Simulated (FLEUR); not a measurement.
# Collinear magnetic orders of 1 ML Co on Ag(111), fcc site, 2 substrate layers with FLEUR

A self-consistent run ends on one state, which hangs on the start. Several orders of 1 ML Co on Ag(111), fcc site, 2 substrate layers are started in FLEUR and their energies compared.

Calculated with FLEUR MaX-R8.1; PBE; all-electron FLAPW film, Dirac cores, scalar-relativistic bands.

Report form: the programs' logs are mostly left out.

### Step 1. Starting point

The cell holds 3 atoms: 2 Ag and 1 Co. Its edges and angles: a = 2.889 Å, b = 2.889 Å, c = 18.475 Å, α = 90.0°, β = 90.0°, γ = 120.0°. Pseudomorphic film on a typed substrate lattice, hard-sphere layer spacings, unrelaxed. Vacuum lies along c.

As a file:

```
Ag Co
1.0
     2.88889    0.00000    0.00000
    -1.44444    2.50185    0.00000
     0.00000    0.00000   18.47492
Ag Co
2 1
Direct
  0.00000 0.00000 0.37889
  0.66667 0.33333 0.50657
  0.33333 0.66667 0.62111
```

### Step 2. Run 1 (ferro +)

The parallel start comes first: it shows whether parallel moments hold.

inpgen writes inp.xml from crystal.txt; cutoffs, mixing, functional, smearing and local orbitals are then set in the file. The k list default-1 (kpts.xml, not shown) is a Γ-centred 12×12×1 mesh; where the ranks do not divide the number of points, some are split in two of half the weight.

Contents of inp.xml:

```
<?xml version="1.0" encoding="UTF-8" standalone="no"?>
<fleurInput fleurInputVersion="0.39">
   <comment>
      CoAg2
   </comment>
   <calculationSetup>
      <cutoffs Kmax="3.6" Gmax="14.4" GmaxXC="14.4" numbands="0"/>
      <scfLoop itmax="120" minDistance="0.00002" maxIterBroyd="15" imix="Anderson" alpha="0.03" precondParam="0.0" spinf="2.0" sdNocoIR="T"/>
      <coreElectrons ctail="T" frcor="F" kcrel="0" coretail_lmax="0"/>
      <xcFunctional name="pbe" relativisticCorrections="F"/>
      <magnetism jspins="2"/>
      <soc l_soc="F" theta="0.0" phi="0.0" spav="F"/>
      <expertModes spex="0" secvar="F"/>
      <geometryOptimization l_f="F" forcealpha="1.0" forcemix="BFGS" epsdisp="0.00001" epsforce="0.00001"/>
      <ldaU l_linMix="F" mixParam="0.05" spinf="1.0"/>
   </calculationSetup>
   <cell>
      <bzIntegration valenceElectrons="51.0" mode="hist" fermiSmearingEnergy="0.00110248">
         <kPointListSelection listName="default-1"/>
         <xi:include xmlns:xi="http://www.w3.org/2001/XInclude" href="kpts.xml"> </xi:include>
      </bzIntegration>
      <xi:include xmlns:xi="http://www.w3.org/2001/XInclude" href="sym.xml"> </xi:include>
      <filmLattice scale="1.0" dVac="14.1" dTilda="16.6">
         <bravaisMatrixFilm>
            <row-1>    5.4592016751835271    -0.0000005234163420</row-1>
            <row-2>   -2.7296003842937093     4.7278075968099076</row-2>
         </bravaisMatrixFilm>
         <vacuumEnergyParameters vacuum="1" spinUp="-.25" spinDown="-.25"/>
         <vacuumEnergyParameters vacuum="2" spinUp="-.25" spinDown="-.25"/>
      </filmLattice>
   </cell>
   <atomSpecies>
      <species name="Silver (Ag)" element="Ag" atomicNumber="47">
         <mtSphere radius="2.42" gridPoints="801" logIncrement="0.016"/>
         <atomicCutoffs lmax="10" lnonsphr="8"/>
         <electronConfig flipSpins="F">
            <coreConfig>(1s1/2) (2s1/2) (2p1/2) (2p3/2) (3s1/2) (3p1/2) (3p3/2) (4s1/2) (3d3/2) (3d5/2)</coreConfig>
            <valenceConfig>(4p1/2) (4p3/2) (5s1/2) (4d3/2) (4d5/2)</valenceConfig>
            <stateOccupation state="(5s1/2)" spinUp="0.500000" spinDown="0.500000"/>
         </electronConfig>
         <energyParameters s="5" p="5" d="4" f="4"/>
         <lo type="SCLO" l="1" n="4" eDeriv="0"/>
      </species>
      <species name="Cobalt (Co2.001" element="Co" atomicNumber="27">
         <mtSphere radius="2.42" gridPoints="801" logIncrement="0.015"/>
         <atomicCutoffs lmax="10" lnonsphr="8"/>
         <electronConfig flipSpins="F">
            <coreConfig>(1s1/2) (2s1/2) (2p1/2) (2p3/2)</coreConfig>
            <valenceConfig>(3s1/2) (3p1/2) (3p3/2) (4s1/2) (3d3/2) (3d5/2)</valenceConfig>
            <stateOccupation state="(3d3/2)" spinUp="1.5005" spinDown="1.2995"/>
            <stateOccupation state="(3d5/2)" spinUp="3.0" spinDown="1.2"/>
         </electronConfig>
         <energyParameters s="4" p="4" d="3" f="4"/>
         <lo type="SCLO" l="0" n="3" eDeriv="0"/>
         <lo type="SCLO" l="1" n="3" eDeriv="0"/>
      </species>
   </atomSpecies>
   <atomGroups>
      <atomGroup species="Silver (Ag)">
         <filmPos label="                   1">.0000000000 .0000000000 -4.2281889144</filmPos>
         <force calculate="T" relaxXYZ="TTT"/>
      </atomGroup>
      <atomGroup species="Silver (Ag)">
         <filmPos label="                   2">-1.000/3.000 1.000/3.000 .2292357930</filmPos>
         <force calculate="T" relaxXYZ="TTT"/>
      </atomGroup>
      <atomGroup species="Cobalt (Co2.001">
         <filmPos label="                   3">1.000/3.000 -1.000/3.000 4.2281889144</filmPos>
         <force calculate="T" relaxXYZ="TTT"/>
      </atomGroup>
   </atomGroups>
   <output dos="F" band="F" slice="F">
      <bandDOS minEnergy="-.5*Htr" maxEnergy="0.5*Htr" sigma="0.015" storeEVData="T"/>
      <plotting iplot="0" polar="F">
         <plot TwoD="T" vec1="  1.0  0.0  0.0" vec2="  0.0  1.0  0.0" vec3="  0.0  0.0  1.0" zero="  0.0  0.0 -0.5" file="plot"/>
      </plotting>
      <moessbauerParams electricFieldGradient="F" isomerShift="F" coreHyperfine="F" valenceHyperfine="F"/>
   </output>
</fleurInput>
```

Contents of crystal.txt:

```
CoAg2
&input film=T cartesian=F /
2.88888511627  -0.00000027698  0.00000000000
-1.44444231826  2.50184803780  0.00000000000
0.00000000000  0.00000000000  1.00000000000
1.8897261246
1.0 1.0 1.0

3
47 0.00000000000  0.00000000000  -4.22818891441
47 0.66666666667  0.33333333333  0.22923579295
27 0.33333333333  0.66666666667  4.22818891441 : 2.001

&kpt div1=12 div2=12 div3=1 gamma=T /
```

On the command line:

```
OMP_NUM_THREADS=1 inpgen -f crystal.txt > inpgen.log  # inp.xml is then edited as shown
OMP_NUM_THREADS=1 mpirun -n 4 fleur_MPI > fleur.log
```

Wall time 96 s (4 MPI ranks of Arm Neoverse V2, shared host); peak memory 0.45 GiB.

Spin moment in the muffin-tin sphere by atom:

```csv
atom,spin moment in the muffin-tin sphere (μB)
Ag1,0.00
Ag2,-0.01
Co3,1.98
```

This step gave:

| Item | Value |
| --- | --- |
| free energy | -327298.8113 eV |
| program's band gap on this mesh (in a metal only a level spacing) | 0.04149 eV |
| magnetization | 1.881 μB |
| final state | ferromagnetic |

After 47 cycles the largest moment stands at 1.98 μB.

### Step 3. Start 2: antiferro q=(0,1/2,0) +-

An opposed order shows whether neighbours prefer unlike signs.

The cell is doubled to 6 atoms to hold this order. The mesh is halved along the doubled vector, so that both cells sample the same points. The k list default-1 (kpts.xml, not shown) is a Γ-centred 12×6×1 mesh.

Edit inp.xml of step 2 so:

```diff
@@ -17,3 +17,3 @@
    <cell>
-      <bzIntegration valenceElectrons="51.0" mode="hist" fermiSmearingEnergy="0.00110248">
+      <bzIntegration valenceElectrons="102.0" mode="hist" fermiSmearingEnergy="0.00110248">
          <kPointListSelection listName="default-1"/>
@@ -24,4 +24,4 @@
          <bravaisMatrixFilm>
-            <row-1>    5.4592016751835271    -0.0000005234163420</row-1>
-            <row-2>   -2.7296003842937093     4.7278075968099076</row-2>
+            <row-1>    5.4592014554650712    -0.0000006099657985</row-1>
+            <row-2>   -5.4592003989758862     9.4556156607223194</row-2>
          </bravaisMatrixFilm>
@@ -56,2 +56,15 @@
       </species>
+      <species name="Cobalt (Co-2.001" element="Co" atomicNumber="27">
+         <mtSphere radius="2.42" gridPoints="801" logIncrement="0.015"/>
+         <atomicCutoffs lmax="10" lnonsphr="8"/>
+         <electronConfig flipSpins="F">
+            <coreConfig>(1s1/2) (2s1/2) (2p1/2) (2p3/2)</coreConfig>
+            <valenceConfig>(3s1/2) (3p1/2) (3p3/2) (4s1/2) (3d3/2) (3d5/2)</valenceConfig>
+            <stateOccupation state="(3d3/2)" spinUp="1.2995" spinDown="1.5005"/>
+            <stateOccupation state="(3d5/2)" spinUp="1.2" spinDown="3.0"/>
+         </electronConfig>
+         <energyParameters s="4" p="4" d="3" f="4"/>
+         <lo type="SCLO" l="0" n="3" eDeriv="0"/>
+         <lo type="SCLO" l="1" n="3" eDeriv="0"/>
+      </species>
    </atomSpecies>
@@ -63,3 +76,11 @@
       <atomGroup species="Silver (Ag)">
-         <filmPos label="                   2">-1.000/3.000 1.000/3.000 .2292357930</filmPos>
+         <filmPos label="                   2">.0000000000 1.000/2.000 -4.2281889144</filmPos>
+         <force calculate="T" relaxXYZ="TTT"/>
+      </atomGroup>
+      <atomGroup species="Silver (Ag)">
+         <filmPos label="                   3">-1.000/3.000 1.000/6.000 .2292357930</filmPos>
+         <force calculate="T" relaxXYZ="TTT"/>
+      </atomGroup>
+      <atomGroup species="Silver (Ag)">
+         <filmPos label="                   4">-1.000/3.000 -1.000/3.000 .2292357930</filmPos>
          <force calculate="T" relaxXYZ="TTT"/>
@@ -67,3 +88,7 @@
       <atomGroup species="Cobalt (Co2.001">
-         <filmPos label="                   3">1.000/3.000 -1.000/3.000 4.2281889144</filmPos>
+         <filmPos label="                   5">1.000/3.000 1.000/3.000 4.2281889144</filmPos>
+         <force calculate="T" relaxXYZ="TTT"/>
+      </atomGroup>
+      <atomGroup species="Cobalt (Co-2.001">
+         <filmPos label="                   6">1.000/3.000 -1.000/6.000 4.2281889144</filmPos>
          <force calculate="T" relaxXYZ="TTT"/>
```

Contents of crystal.txt:

```
CoAg2
&input film=T cartesian=F /
2.88888500000  -0.00000032278  0.00000000000
-2.88888444093  5.00369632278  0.00000000000
0.00000000000  0.00000000000  1.00000000000
1.8897261246
1.0 1.0 1.0

6
47 0.00000000000  0.00000000000  -4.22818891441
47 0.00000000000  0.50000000000  -4.22818891441
47 0.66666650000  0.16666650000  0.22923579295
47 0.66666650000  0.66666650000  0.22923579295
27 0.33333350000  0.33333350000  4.22818891441 : 2.001
27 0.33333350000  0.83333350000  4.22818891441 : -2.001

&kpt div1=12 div2=6 div3=1 gamma=T /
```

Wall time 35 min (4 MPI ranks); peak memory 2.4 GiB.

The run stopped without converging, so none of its numbers is a property of the system.

After 120 cycles the density distance stands at 0.0016 me/bohr³, falling at every cycle, but slowly.

### Step 4. Run 3 (no spin polarisation)

Without spin polarisation no moment can form, so the difference from the other runs is what forming moments gains.

The k list default-1 (kpts.xml, not shown) is a Γ-centred 12×12×1 mesh.

Contents of inp.xml:

```
<?xml version="1.0" encoding="UTF-8" standalone="no"?>
<fleurInput fleurInputVersion="0.39">
   <comment>
      CoAg2
   </comment>
   <calculationSetup>
      <cutoffs Kmax="3.6" Gmax="14.4" GmaxXC="14.4" numbands="0"/>
      <scfLoop itmax="120" minDistance="0.00002" maxIterBroyd="15" imix="Anderson" alpha="0.03" precondParam="0.0" spinf="2.0" sdNocoIR="T"/>
      <coreElectrons ctail="T" frcor="F" kcrel="0" coretail_lmax="0"/>
      <xcFunctional name="pbe" relativisticCorrections="F"/>
      <magnetism jspins="1"/>
      <soc l_soc="F" theta="0.0" phi="0.0" spav="F"/>
      <expertModes spex="0" secvar="F"/>
      <geometryOptimization l_f="F" forcealpha="1.0" forcemix="BFGS" epsdisp="0.00001" epsforce="0.00001"/>
      <ldaU l_linMix="F" mixParam="0.05" spinf="1.0"/>
   </calculationSetup>
   <cell>
      <bzIntegration valenceElectrons="51.0" mode="hist" fermiSmearingEnergy="0.00110248">
         <kPointListSelection listName="default-1"/>
         <xi:include xmlns:xi="http://www.w3.org/2001/XInclude" href="kpts.xml"> </xi:include>
      </bzIntegration>
      <xi:include xmlns:xi="http://www.w3.org/2001/XInclude" href="sym.xml"> </xi:include>
      <filmLattice scale="1.0" dVac="14.1" dTilda="16.6">
         <bravaisMatrixFilm>
            <row-1>    5.4592016751835271    -0.0000005234163420</row-1>
            <row-2>   -2.7296003842937093     4.7278075968099076</row-2>
         </bravaisMatrixFilm>
         <vacuumEnergyParameters vacuum="1" spinUp="-.25" spinDown="-.25"/>
         <vacuumEnergyParameters vacuum="2" spinUp="-.25" spinDown="-.25"/>
      </filmLattice>
   </cell>
   <atomSpecies>
      <species name="Silver (Ag)" element="Ag" atomicNumber="47">
         <mtSphere radius="2.42" gridPoints="801" logIncrement="0.016"/>
         <atomicCutoffs lmax="10" lnonsphr="8"/>
         <electronConfig flipSpins="F">
            <coreConfig>(1s1/2) (2s1/2) (2p1/2) (2p3/2) (3s1/2) (3p1/2) (3p3/2) (4s1/2) (3d3/2) (3d5/2)</coreConfig>
            <valenceConfig>(4p1/2) (4p3/2) (5s1/2) (4d3/2) (4d5/2)</valenceConfig>
            <stateOccupation state="(5s1/2)" spinUp="0.500000" spinDown="0.500000"/>
         </electronConfig>
         <energyParameters s="5" p="5" d="4" f="4"/>
         <lo type="SCLO" l="1" n="4" eDeriv="0"/>
      </species>
      <species name="Cobalt (Co)" element="Co" atomicNumber="27">
         <mtSphere radius="2.42" gridPoints="801" logIncrement="0.015"/>
         <atomicCutoffs lmax="10" lnonsphr="8"/>
         <electronConfig flipSpins="F">
            <coreConfig>(1s1/2) (2s1/2) (2p1/2) (2p3/2)</coreConfig>
            <valenceConfig>(3s1/2) (3p1/2) (3p3/2) (4s1/2) (3d3/2) (3d5/2)</valenceConfig>
            <stateOccupation state="(3d3/2)" spinUp="1.400000" spinDown="1.400000"/>
            <stateOccupation state="(3d5/2)" spinUp="2.100000" spinDown="2.100000"/>
         </electronConfig>
         <energyParameters s="4" p="4" d="3" f="4"/>
         <lo type="SCLO" l="0" n="3" eDeriv="0"/>
         <lo type="SCLO" l="1" n="3" eDeriv="0"/>
      </species>
   </atomSpecies>
   <atomGroups>
      <atomGroup species="Silver (Ag)">
         <filmPos label="                   1">.0000000000 .0000000000 -4.2281889144</filmPos>
         <force calculate="T" relaxXYZ="TTT"/>
      </atomGroup>
      <atomGroup species="Silver (Ag)">
         <filmPos label="                   2">-1.000/3.000 1.000/3.000 .2292357930</filmPos>
         <force calculate="T" relaxXYZ="TTT"/>
      </atomGroup>
      <atomGroup species="Cobalt (Co)">
         <filmPos label="                   3">1.000/3.000 -1.000/3.000 4.2281889144</filmPos>
         <force calculate="T" relaxXYZ="TTT"/>
      </atomGroup>
   </atomGroups>
   <output dos="F" band="F" slice="F">
      <bandDOS minEnergy="-.5*Htr" maxEnergy="0.5*Htr" sigma="0.015" storeEVData="T"/>
      <plotting iplot="0" polar="F">
         <plot TwoD="T" vec1="  1.0  0.0  0.0" vec2="  0.0  1.0  0.0" vec3="  0.0  0.0  1.0" zero="  0.0  0.0 -0.5" file="plot"/>
      </plotting>
      <moessbauerParams electricFieldGradient="F" isomerShift="F" coreHyperfine="F" valenceHyperfine="F"/>
   </output>
</fleurInput>
```

Contents of crystal.txt:

```
CoAg2
&input film=T cartesian=F /
2.88888511627  -0.00000027698  0.00000000000
-1.44444231826  2.50184803780  0.00000000000
0.00000000000  0.00000000000  1.00000000000
1.8897261246
1.0 1.0 1.0

3
47 0.00000000000  0.00000000000  -4.22818891441
47 0.66666666667  0.33333333333  0.22923579295
27 0.33333333333  0.66666666667  4.22818891441

&kpt div1=12 div2=12 div3=1 gamma=T /
```

Run time: 44 s. Hardware: 4 MPI ranks; peak memory 0.35 GiB; 2.9 min of CPU time.

This step gave:

```yaml
free_energy: -327298.2921 eV
program_s_band_gap_on_this_mesh_in_a_metal_only_a_level_spacing: 0 eV
final_state: non-magnetic (no spin polarisation)
```

It lies 519 meV a seeded atom over the first start.

### Step 5. An attempt with other settings

A slip in the input shows what the program catches and what it lets pass.

Edit inp.xml of step 2 so:

```diff
@@ -7,3 +7,3 @@
       <cutoffs Kmax="3.6" Gmax="14.4" GmaxXC="14.4" numbands="0"/>
-      <scfLoop itmax="120" minDistance="0.00002" maxIterBroyd="15" imix="Anderson" alpha="0.03" precondParam="0.0" spinf="2.0" sdNocoIR="T"/>
+      <scfLoop itmax="60" minDistance="0.00002" maxIterBroyd="15" imix="Anderson" alpha="0.03" precondParam="0.0" spinf="2.0" sdNocoIR="T"/>
       <coreElectrons ctail="T" frcor="F" kcrel="0" coretail_lmax="0"/>
@@ -17,3 +17,3 @@
    <cell>
-      <bzIntegration valenceElectrons="51.0" mode="hist" fermiSmearingEnergy="0.00110248">
+      <bzIntegration valenceElectrons="51.0" mode="hist" fermiSmearingEnergy="0.07349864">
          <kPointListSelection listName="default-1"/>
```

crystal.txt is that of step 2.

Elapsed: 82 s, on 4 MPI ranks; peak memory 0.45 GiB; 5.4 min of CPU time.

The run converged, but its input is faulty, so its numbers are not to be trusted.

The fault in the input: a smearing of electronvolts.

Side by side:

```csv
quantity,this run,first run,difference
largest moment (μB),0,1.9803,-1.98
magnetization (μB),0,1.8806,-1.88
free energy (eV),-327315.10,-327298.81,-16.3
```

One result that differs is the largest moment, 0 μB against 1.98 μB.

So wide a smearing fills both spins alike and melts the moments; a tenth of an eV or less is usual.

### Step 6. Ranking

Free energies are divided by the number of seeded atoms, so that cells of unlike size compare. Wavevectors q in the names are fractions of the primitive cell's reciprocal vectors.

Orders:

```csv
start,final state,typed order kept,energy over the lowest (meV a seeded atom),largest sphere moment (μB),net moment (μB a primitive cell),mesh matched,CPU time (s)
ferro +,ferromagnetic,yes,0,1.98,1.881,yes,381.8
no spin polarisation,non-magnetic,-,519.2,0,0,yes,174.2
```

### Step 7. Spin–orbit coupling, moments along z

Spin–orbit coupling ties the spins to the lattice and lets orbital moments form.

A new self-consistent run of the start ferro +, with the moments along z.

Edit inp.xml of step 2 so:

```diff
@@ -6,3 +6,3 @@
    <calculationSetup>
-      <cutoffs Kmax="3.6" Gmax="14.4" GmaxXC="14.4" numbands="0"/>
+      <cutoffs Kmax="3.6" Gmax="14.4" GmaxXC="14.4" numbands="111"/>
       <scfLoop itmax="120" minDistance="0.00002" maxIterBroyd="15" imix="Anderson" alpha="0.03" precondParam="0.0" spinf="2.0" sdNocoIR="T"/>
@@ -11,3 +11,3 @@
       <magnetism jspins="2"/>
-      <soc l_soc="F" theta="0.0" phi="0.0" spav="F"/>
+      <soc l_soc="T" theta="0.0" phi="0.0" spav="F"/>
       <expertModes spex="0" secvar="F"/>
```

Edit crystal.txt of step 2 so:

```diff
@@ -13,2 +13,3 @@
 
+&soc 0.0000000 0.0000000 /
 &kpt div1=12 div2=12 div3=1 gamma=T /
```

Wall time 5.5 min (4 MPI ranks); peak memory 0.71 GiB.

Spin moment in the muffin-tin sphere by atom:

```csv
atom,spin moment in the muffin-tin sphere (μB)
Ag1,0.00
Ag2,-0.01
Co3,1.98
```

This step gave:

```yaml
free_energy: -327299.0856 eV
program_s_band_gap_on_this_mesh_in_a_metal_only_a_level_spacing: 5.60e-9 eV
magnetization: 1.875 μB
final_state: ferromagnetic
orbital_moment_along_the_spin: 0.1715 μB
```

Orbital moment in the sphere, along the spin axis by atom:

```csv
atom,"orbital moment in the sphere, along the spin axis (μB)"
Ag1,0.000
Ag2,0.000
Co3,0.172
```

### Step 8. Outcome

```json
{"lower run": "with moments", "largest site spin moment": "1.98 μB", "next finished state": "non-magnetic, 519 meV a seeded atom higher", "energy gained by spin polarisation": "519 meV a seeded atom", "orbital moment on the atom of largest spin, along its spin (spin–orbit run)": "0.172 μB"}
```

In words: No opposed order could be compared. The parallel start holds moments up to 1.98 μB. 1 start gave no converged result and is missing from the ranking; where cut off, the energy had nearly settled 134 meV a seeded atom over the lowest. The orbital moment is parallel to the spin, as Hund's third rule has it for a shell over half filled. No antiferromagnetic order was obtained, so the session says nothing on how the moments order. A substrate of 2 unrelaxed layers is a model; thickness and relaxation can move these numbers.

[Logs and program files are shortened in this print: banners, set-up blocks, solver, clock and traceback lines can be left out without a mark of their own.]

[Logs are printed without paths, hosts, clocks, repeated set-up lines and the standing remarks that a program may print on its own settings, such as how far it seeks lower states.]

[Hosts, paths, dates, database ids (printed as entryN), source tags and the programs' standing remarks are cut or masked in the printed files.]

[Where a cell is said to come from a database of computed structures, the database is the Materials Project.]
